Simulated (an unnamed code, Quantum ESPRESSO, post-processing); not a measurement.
# Thickness dependence of honeycomb InP, part 3 of 8

Aim: screening, gap and ionisation potential of honeycomb InP against the number of layers.

Quantum ESPRESSO 7.5; plane-wave DFT, LDA, GBRV ultrasoft pseudopotentials; geometry by the unnamed code with PAW datasets.

So far. Step 3 (Ground state, 1 layer: no field): The run needed 12 iterations to bring the estimated error under 1e-09 Ry; the largest force on any atom, held or free, is 0.17 eV/Å. Step 6 (Potential by pp.x, 1 layer): The slope in the vacuum is 0.100 eV/Å for an applied 0.10 V/Å, as it should be.

### 7. Band structure, 1 layer: no field

A bands run reads the converged density and follows the path given under K_POINTS.

The input, n1.f0.bands.in:

```
&control
  prefix = 'n1.f0.bands'
  outdir = './out'
  pseudo_dir = './pseudo'
  calculation = 'bands'
  tefield = .true.
  dipfield = .true.
/
&system
  ibrav = 0
  nat = 2
  ntyp = 2
  ecutwfc = 40
  ecutrho = 200
  occupations = 'smearing'
  smearing = 'fd'
  degauss = 0.004
  edir = 3
  emaxpos = 0.97
  eopreg = 0.04
  eamp = 0.0
  nbnd = 13
/
&electrons
  conv_thr = 1e-07
  mixing_beta = 0.4
  electron_maxstep = 120
  mixing_mode = 'local-TF'
/
ATOMIC_SPECIES
  P   30.9738  p_lda_v1.5.uspp.F.UPF
  In  114.8180  in_lda_v1.4.uspp.F.UPF
CELL_PARAMETERS angstrom
  4.22032264480361 0.00000000000000 -0.00000000000000
  -2.11016132240180 3.65490662256666 -0.00000000000000
  -0.00000000000000 -0.00000000000000 17.50000000000000
ATOMIC_POSITIONS crystal
  P   0.666666666667 0.333333333333 0.485775125827
  In  0.333333333333 0.666666666667 0.514224874173
K_POINTS crystal_b
4
  0.0000000000 0.0000000000 0.0000000000 12
  0.5000000000 0.0000000000 0.0000000000 12
  0.3333333333 0.3333333333 0.0000000000 12
  0.0000000000 0.0000000000 0.0000000000 1
```

Started as:

```
> cp -r out/n1.f0.save out/n1.f0.bands.save
> cp out/n1.f0.xml out/n1.f0.bands.xml
> OMP_NUM_THREADS=1 mpirun -n 2 pw.x -nk 2 -in n1.f0.bands.in > n1.f0.bands.out
```

Output:

```text
[banner, memory and clock lines left out]
Program PWSCF v.7.5 starts

          URL

     Presently no symmetry can be used with electric field

     Atomic positions and unit cell read from directory:
     ./out/n1.f0.bands.save/

     G-vector sticks info

     bravais-lattice index     =            0
     lattice parameter (alat)  =       7.9753  a.u.
     unit-cell volume          =    1821.6150 (a.u.)^3
     number of atoms/cell      =            2
     number of atomic types    =            2
     number of electrons       =        18.00
     number of Kohn-Sham states=           13
     kinetic-energy cutoff     =      40.0000  Ry
     charge density cutoff     =     200.0000  Ry
     Exchange-correlation=  SLA  PZ   NOGX NOGC
                           (   1   1   0   0   0   0   0)

     celldm(1)=   7.975254  celldm(2)=   0.000000  celldm(3)=   0.000000
     celldm(4)=   0.000000  celldm(5)=   0.000000  celldm(6)=   0.000000

     crystal axes: (cart. coord. in units of alat)
               a(1) = (   1.000000   0.000000  -0.000000 )
               a(2) = (  -0.500000   0.866025  -0.000000 )
               a(3) = (  -0.000000  -0.000000   4.146602 )

     reciprocal axes: (cart. coord. in units 2 pi/alat)
               b(1) = (  1.000000  0.577350  0.000000 )
               b(2) = (  0.000000  1.154701  0.000000 )
               b(3) = (  0.000000  0.000000  0.241161 )

     PseudoPot. # 1 for P  read from file:
     ./pseudo/p_lda_v1.5.uspp.F.UPF
     Pseudo is Ultrasoft + core correction, Zval =  5.0
     Generated by new atomic code, or converted to UPF format
     Using radial grid of  903 points,  6 beta functions with:
                l(1) =   0
                l(2) =   0
                l(3) =   1
                l(4) =   1
                l(5) =   2
                l(6) =   2
     Q(r) pseudized with  8 coefficients,  rinner =    1.300   1.300   1.300
                                                       1.300   1.300

     PseudoPot. # 2 for In read from file:
     ./pseudo/in_lda_v1.4.uspp.F.UPF
     Pseudo is Ultrasoft + core correction, Zval = 13.0
     Generated by new atomic code, or converted to UPF format
     Using radial grid of  889 points,  6 beta functions with:
                l(1) =   0
                l(2) =   0
                l(3) =   1
                l(4) =   1
                l(5) =   2
                l(6) =   2
     Q(r) pseudized with  6 coefficients,  rinner =    1.400   1.400   1.400
                                                       1.400   1.400

     atomic species   valence    mass     pseudopotential
     P                 5.00    30.97380     P ( 1.00)
     In               13.00   114.81800     In( 1.00)

     No symmetry found

   Cartesian axes

     site n.     atom                  positions (alat units)
         1        P      tau(   1) = (   0.5000000   0.2886751   2.0143163  )
         2        In     tau(   2) = (  -0.0000000   0.5773503   2.1322861  )

     number of k points=    37  Fermi-Dirac smearing, width (Ry)=  0.0040
                       cart. coord. in units 2pi/alat
        k(    1) = (   0.0000000   0.0000000   0.0000000), wk =   0.0540541
        k(    2) = (   0.0416667   0.0240563   0.0000000), wk =   0.0540541
        k(    3) = (   0.0833333   0.0481125   0.0000000), wk =   0.0540541
        k(    4) = (   0.1250000   0.0721688   0.0000000), wk =   0.0540541
        k(    5) = (   0.1666667   0.0962250   0.0000000), wk =   0.0540541
        k(    6) = (   0.2083333   0.1202813   0.0000000), wk =   0.0540541
        k(    7) = (   0.2500000   0.1443376   0.0000000), wk =   0.0540541
        k(    8) = (   0.2916667   0.1683938   0.0000000), wk =   0.0540541
        k(    9) = (   0.3333333   0.1924501   0.0000000), wk =   0.0540541
        k(   10) = (   0.3750000   0.2165064   0.0000000), wk =   0.0540541
        k(   11) = (   0.4166667   0.2405626   0.0000000), wk =   0.0540541
        k(   12) = (   0.4583333   0.2646189   0.0000000), wk =   0.0540541
        k(   13) = (   0.5000000   0.2886751   0.0000000), wk =   0.0540541
        k(   14) = (   0.4861111   0.3127314   0.0000000), wk =   0.0540541
        k(   15) = (   0.4722222   0.3367877   0.0000000), wk =   0.0540541
        k(   16) = (   0.4583333   0.3608439   0.0000000), wk =   0.0540541
        k(   17) = (   0.4444444   0.3849002   0.0000000), wk =   0.0540541
        k(   18) = (   0.4305556   0.4089564   0.0000000), wk =   0.0540541
        k(   19) = (   0.4166667   0.4330127   0.0000000), wk =   0.0540541
        k(   20) = (   0.4027778   0.4570690   0.0000000), wk =   0.0540541
        k(   21) = (   0.3888889   0.4811252   0.0000000), wk =   0.0540541
        k(   22) = (   0.3750000   0.5051815   0.0000000), wk =   0.0540541
        k(   23) = (   0.3611111   0.5292377   0.0000000), wk =   0.0540541
        k(   24) = (   0.3472222   0.5532940   0.0000000), wk =   0.0540541
        k(   25) = (   0.3333333   0.5773503   0.0000000), wk =   0.0540541
        k(   26) = (   0.3055556   0.5292377   0.0000000), wk =   0.0540541
        k(   27) = (   0.2777778   0.4811252   0.0000000), wk =   0.0540541
        k(   28) = (   0.2500000   0.4330127   0.0000000), wk =   0.0540541
        k(   29) = (   0.2222222   0.3849002   0.0000000), wk =   0.0540541
        k(   30) = (   0.1944444   0.3367877   0.0000000), wk =   0.0540541
        k(   31) = (   0.1666667   0.2886751   0.0000000), wk =   0.0540541
        k(   32) = (   0.1388889   0.2405626   0.0000000), wk =   0.0540541
        k(   33) = (   0.1111111   0.1924501   0.0000000), wk =   0.0540541
        k(   34) = (   0.0833333   0.1443376   0.0000000), wk =   0.0540541
        k(   35) = (   0.0555556   0.0962250   0.0000000), wk =   0.0540541
        k(   36) = (   0.0277778   0.0481125   0.0000000), wk =   0.0540541
        k(   37) = (   0.0000000   0.0000000   0.0000000), wk =   0.0540541

     Dense  grid:    86843 G-vectors     FFT dimensions: (  36,  36, 150)

     Smooth grid:    62119 G-vectors     FFT dimensions: (  36,  36, 135)

     The potential is recalculated from file :
     ./out/n1.f0.bands.save/charge-density

     negative rho (up, down):  2.279E-04 0.000E+00

     Adding external electric field

     Computed dipole along edir(3) :
        Dipole                0.1438 Ry au,          0.3656 Debye
        Dipole field          0.0010 Ry au,

        Potential amp.       -0.0630 Ry
        Total length         31.7474 bohr

     Starting wfcs are   13 randomized atomic wfcs

     Band Structure Calculation
     Davidson diagonalization with overlap
     c_bands:  1 eigenvalues not converged

     ethr =  5.56E-10,  avg # of iterations = 61.4

     End of band structure calculation

          k = 0.0000 0.0000 0.0000 (  7687 PWs)   bands (ev):

   -17.2517 -17.1396 -17.1396 -17.0299 -17.0299 -13.3101  -5.2267  -3.4316
    -3.4316  -2.3546   0.3643   1.6247   1.6247

          k = 0.0417 0.0241 0.0000 (  7667 PWs)   bands (ev):

   -17.2512 -17.1398 -17.1385 -17.0302 -17.0296 -13.2953  -5.2287  -3.6554
    -3.4629  -2.1401   0.3806   1.5836   1.6837

          k = 0.0833 0.0481 0.0000 (  7708 PWs)   bands (ev):

   -17.2502 -17.1404 -17.1356 -17.0314 -17.0291 -13.2510  -5.2523  -4.0670
    -3.5516  -1.7468   0.4240   1.4934   1.8549

          k = 0.1250 0.0722 0.0000 (  7738 PWs)   bands (ev):

   -17.2491 -17.1407 -17.1310 -17.0332 -17.0281 -13.1780  -5.3725  -4.4120
    -3.6841  -1.3753   0.4686   1.4362   2.0578

          k = 0.1667 0.0962 0.0000 (  7744 PWs)   bands (ev):

   -17.2485 -17.1402 -17.1251 -17.0354 -17.0265 -13.0773  -5.6873  -4.5455
    -3.8440  -1.0985   0.4626   1.5043   2.1316

          k = 0.2083 0.1203 0.0000 (  7770 PWs)   bands (ev):

   -17.2491 -17.1386 -17.1186 -17.0381 -17.0243 -12.9512  -6.1367  -4.5097
    -4.0152  -0.9430   0.3816   1.7008   2.2267

          k = 0.2500 0.1443 0.0000 (  7750 PWs)   bands (ev):

   -17.2512 -17.1354 -17.1121 -17.0406 -17.0212 -12.8030  -6.6213  -4.3947
    -4.1847  -0.8976   0.2476   1.8952   2.4272

          k = 0.2917 0.1684 0.0000 (  7788 PWs)   bands (ev):

   -17.2546 -17.1315 -17.1063 -17.0431 -17.0177 -12.6380  -7.0947  -4.3422
    -4.2404  -0.9302   0.0783   2.0317   2.7410

          k = 0.3333 0.1925 0.0000 (  7796 PWs)   bands (ev):

   -17.2586 -17.1271 -17.1014 -17.0452 -17.0136 -12.4644  -7.5320  -4.4799
    -4.0668  -1.0086  -0.1109   2.1804   3.0796

          k = 0.3750 0.2165 0.0000 (  7792 PWs)   bands (ev):

   -17.2626 -17.1230 -17.0977 -17.0468 -17.0096 -12.2947  -7.9126  -4.5922
    -3.8911  -1.1092  -0.2948   2.3708   3.4206

          k = 0.4167 0.2406 0.0000 (  7780 PWs)   bands (ev):

   -17.2659 -17.1197 -17.0952 -17.0477 -17.0062 -12.1470  -8.2138  -4.6751
    -3.7338  -1.2129  -0.4446   2.5944   3.6978

          k = 0.4583 0.2646 0.0000 (  7794 PWs)   bands (ev):

   -17.2681 -17.1177 -17.0937 -17.0483 -17.0040 -12.0437  -8.4102  -4.7258
    -3.6213  -1.2951  -0.5397   2.8141   3.6847

          k = 0.5000 0.2887 0.0000 (  7782 PWs)   bands (ev):

   -17.2689 -17.1170 -17.0932 -17.0484 -17.0031 -12.0062  -8.4789  -4.7429
    -3.5798  -1.3272  -0.5718   2.9246   3.6171

          k = 0.4861 0.3127 0.0000 (  7802 PWs)   bands (ev):

   -17.2685 -17.1172 -17.0934 -17.0484 -17.0034 -12.0029  -8.4777  -4.7780
    -3.5714  -1.3114  -0.5420   2.9236   3.6198

          k = 0.4722 0.3368 0.0000 (  7798 PWs)   bands (ev):

   -17.2672 -17.1176 -17.0937 -17.0482 -17.0041 -11.9930  -8.4744  -4.8761
    -3.5486  -1.2723  -0.4491   2.9187   3.6275

          k = 0.4583 0.3608 0.0000 (  7800 PWs)   bands (ev):

   -17.2650 -17.1182 -17.0942 -17.0478 -17.0052 -11.9770  -8.4696  -5.0200
    -3.5165  -1.2277  -0.2880   2.9039   3.6392

          k = 0.4444 0.3849 0.0000 (  7798 PWs)   bands (ev):

   -17.2623 -17.1190 -17.0948 -17.0472 -17.0067 -11.9553  -8.4639  -5.1911
    -3.4791  -1.1910  -0.0617   2.8684   3.6521

          k = 0.4306 0.4090 0.0000 (  7784 PWs)   bands (ev):

   -17.2591 -17.1200 -17.0955 -17.0465 -17.0084 -11.9290  -8.4586  -5.3727
    -3.4384  -1.1663   0.2176   2.8000   3.5862

          k = 0.4167 0.4330 0.0000 (  7792 PWs)   bands (ev):

   -17.2557 -17.1210 -17.0962 -17.0458 -17.0103 -11.8992  -8.4549  -5.5517
    -3.3959  -1.1530   0.5337   2.6975   3.5111

          k = 0.4028 0.4571 0.0000 (  7776 PWs)   bands (ev):

   -17.2524 -17.1219 -17.0969 -17.0449 -17.0123 -11.8673  -8.4541  -5.7175
    -3.3527  -1.1490   0.8694   2.5754   3.4694

          k = 0.3889 0.4811 0.0000 (  7788 PWs)   bands (ev):

   -17.2494 -17.1227 -17.0976 -17.0440 -17.0143 -11.8354  -8.4571  -5.8616
    -3.3107  -1.1526   1.2061   2.4528   3.4417

          k = 0.3750 0.5052 0.0000 (  7804 PWs)   bands (ev):

   -17.2469 -17.1231 -17.0983 -17.0431 -17.0162 -11.8057  -8.4642  -5.9779
    -3.2720  -1.1616   1.5208   2.3423   3.4252

          k = 0.3611 0.5292 0.0000 (  7804 PWs)   bands (ev):

   -17.2451 -17.1234 -17.0987 -17.0423 -17.0176 -11.7808  -8.4738  -6.0622
    -3.2399  -1.1734   1.7843   2.2491   3.4359

          k = 0.3472 0.5533 0.0000 (  7794 PWs)   bands (ev):

   -17.2441 -17.1234 -17.0990 -17.0418 -17.0185 -11.7637  -8.4831  -6.1124
    -3.2177  -1.1839   1.9695   2.1708   3.4855

          k = 0.3333 0.5774 0.0000 (  7782 PWs)   bands (ev):

   -17.2437 -17.1234 -17.0991 -17.0415 -17.0188 -11.7574  -8.4874  -6.1287
    -3.2095  -1.1886   2.0559   2.1172   3.5287

          k = 0.3056 0.5292 0.0000 (  7798 PWs)   bands (ev):

   -17.2448 -17.1238 -17.0987 -17.0422 -17.0178 -11.7872  -8.4587  -6.0688
    -3.2479  -1.1611   1.8841   2.2102   3.2892

          k = 0.2778 0.4811 0.0000 (  7796 PWs)   bands (ev):

   -17.2468 -17.1254 -17.0977 -17.0435 -17.0158 -11.8820  -8.3476  -5.9069
    -3.3668  -1.0658   1.6335   2.2844   2.9535

          k = 0.2500 0.4330 0.0000 (  7812 PWs)   bands (ev):

   -17.2488 -17.1281 -17.0972 -17.0445 -17.0144 -12.0358  -8.1347  -5.6694
    -3.5513  -0.9086   1.3678   2.1489   2.9109

          k = 0.2222 0.3849 0.0000 (  7818 PWs)   bands (ev):

   -17.2498 -17.1314 -17.0979 -17.0447 -17.0147 -12.2291  -7.8225  -5.3788
    -3.7726  -0.7227   1.1145   1.8502   2.8845

          k = 0.1944 0.3368 0.0000 (  7802 PWs)   bands (ev):

   -17.2498 -17.1348 -17.1005 -17.0438 -17.0166 -12.4391  -7.4251  -5.0546
    -4.0026  -0.5621   0.8959   1.5725   2.5791

          k = 0.1667 0.2887 0.0000 (  7806 PWs)   bands (ev):

   -17.2490 -17.1379 -17.1054 -17.0421 -17.0196 -12.6464  -6.9602  -4.7159
    -4.2178  -0.5003   0.7411   1.3683   2.3551

          k = 0.1389 0.2406 0.0000 (  7776 PWs)   bands (ev):

   -17.2481 -17.1400 -17.1122 -17.0396 -17.0228 -12.8371  -6.4492  -4.4273
    -4.3526  -0.5948   0.6575   1.2565   2.2159

          k = 0.1111 0.1925 0.0000 (  7772 PWs)   bands (ev):

   -17.2479 -17.1412 -17.1202 -17.0368 -17.0255 -13.0018  -5.9278  -4.5215
    -4.0638  -0.8351   0.5961   1.2448   2.1345

          k = 0.0833 0.1443 0.0000 (  7746 PWs)   bands (ev):

   -17.2486 -17.1413 -17.1279 -17.0341 -17.0275 -13.1345  -5.4864  -4.4903
    -3.7997  -1.1845   0.5217   1.3191   2.0615

          k = 0.0556 0.0962 0.0000 (  7702 PWs)   bands (ev):

   -17.2498 -17.1406 -17.1342 -17.0319 -17.0288 -13.2314  -5.2730  -4.1848
    -3.5987  -1.6176   0.4442   1.4451   1.9290

          k = 0.0278 0.0481 0.0000 (  7658 PWs)   bands (ev):

   -17.2511 -17.1398 -17.1382 -17.0303 -17.0295 -13.2904  -5.2299  -3.7148
    -3.4738  -2.0829   0.3860   1.5700   1.7041

          k = 0.0000 0.0000 0.0000 (  7687 PWs)   bands (ev):

   -17.2517 -17.1396 -17.1396 -17.0299 -17.0299 -13.3101  -5.2267  -3.4316
    -3.4316  -2.3546   0.3643   1.6247   1.6247

     XML data file, pseudopotentials, collected wavefunctions

```

Read from the output:

```
dipole along the normal              : 0.07612 e·Å
valence top, on the run's zero       : -3.210 eV
conduction bottom, on the run's zero : -2.355 eV
gap by band count                    : 0.8550 eV
```

Band numbers count within the set of bands kept for display. Electronic bands along the path, in eV, zero at the highest filled level of the SCF mesh; v1 is the highest filled band, c1 the lowest empty one:

| point | v3 | v2 | v1 | c1 | c2 | c3 | c4 |
| --- | --- | --- | --- | --- | --- | --- | --- |
| Γ | -2.02 | -0.22 | -0.22 | 0.85 | 3.57 | 4.83 | 4.83 |
| halfway | -3.41 | -1.19 | -0.98 | 2.31 | 3.46 | 5.10 | 5.64 |
| M | -5.27 | -1.53 | -0.37 | 1.88 | 2.64 | 6.13 | 6.83 |
| halfway | -5.25 | -2.34 | -0.19 | 2.06 | 3.74 | 5.91 | 6.72 |
| K | -5.28 | -2.92 | 0.00 | 2.02 | 5.27 | 5.33 | 6.74 |
| halfway | -3.75 | -1.51 | -1.01 | 2.71 | 3.95 | 4.58 | 5.56 |
| Γ | -2.02 | -0.22 | -0.22 | 0.85 | 3.57 | 4.83 | 4.83 |

The electronic bands as a text plot (rows in eV, shown from -5.3 to 4.8 only):

```
    4.6 |++++++++                    ++       ++  +++++++++++++++
    4.2 |                           +           ++++
    3.8 |+++++++++                 +                +++++++++++++
    3.4 |         ++++            +
    2.9 |             +++++    +++
    2.5 |         ++       ++++                 ++++++++++
    2.1 |      +++  +++++++++ ++++++++++++++++++          ++
    1.7 |    ++              +                              ++
    1.3 | +++                                                 ++
    0.8 |+                                                      +
    0.4 |
    0.0 |                          ***********
   -0.4 |********        **********           ****        *******
   -0.9 |   *    ********                         ****  **  **
   -1.3 |    **************                           ******
   -1.7 |                  ******                 ****
   -2.1 |******                  **             **        *******
   -2.5 |      **                  ***      ****        **
   -3.0 |        *                    ******
   -3.4 |         **                                  **
   -3.8 |           **                              **
   -4.2 |             **                          **
   -4.6 |               *                       **
   -5.1 |                ***********************
         Γ                   M           K                      Γ
```

Along this path the valence top lies at K and the conduction bottom at Γ.

### 8. Polarisability from the dipole between 0 and 0.1 V/A, 1 layer

This step gave:

* change of slope in the vacuum: 0.09999 eV/Å
* polarisability a cell: 3.928 Å³
* sheet polarisability 4πα/A: 3.200 Å

Change of the potential energy, second field less first against z:

| z (Å) | change of the potential energy, second field less first (eV) |
| --- | --- |
| 0.0 | -0.364 |
| 0.5 | -0.672 |
| 1.0 | -0.622 |
| 1.5 | -0.572 |
| 2.0 | -0.522 |
| 2.5 | -0.472 |
| 3.0 | -0.422 |
| 3.5 | -0.372 |
| 4.0 | -0.322 |
| 4.5 | -0.272 |
| 5.0 | -0.222 |
| 5.5 | -0.172 |
| 6.0 | -0.124 |
| 6.5 | -0.0791 |
| 7.0 | -0.0409 |
| 7.5 | -0.0153 |
| 8.0 | -0.00470 |
| 8.5 | -0.00150 |
| 9.0 | 0.00120 |
| 9.5 | 0.00284 |
| 10.0 | 0.0106 |
| 10.5 | 0.0329 |
| 11.0 | 0.0687 |
| 11.5 | 0.112 |
| 12.0 | 0.160 |
| 12.5 | 0.209 |
| 13.0 | 0.259 |
| 13.5 | 0.308 |
| 14.0 | 0.358 |
| 14.5 | 0.408 |
| 15.0 | 0.458 |
| 15.5 | 0.508 |
| 16.0 | 0.558 |
| 16.5 | 0.608 |
| 17.0 | 0.573 |

(Continued in part 4 of 8.)

[Logs are printed without paths, hosts, clocks, repeated set-up lines and the standing remarks that a program may print on its own settings, such as how far it seeks lower states.]

[Hosts, paths, dates, database ids (printed as entryN), source tags and the programs' standing remarks are cut or masked in the printed files.]

[Maps of the electrostatic potential energy from the unnamed code leave out the sawtooth potential of an applied field or a dipole correction, so their vacuum need not be flat; planar profiles and work functions include it.]
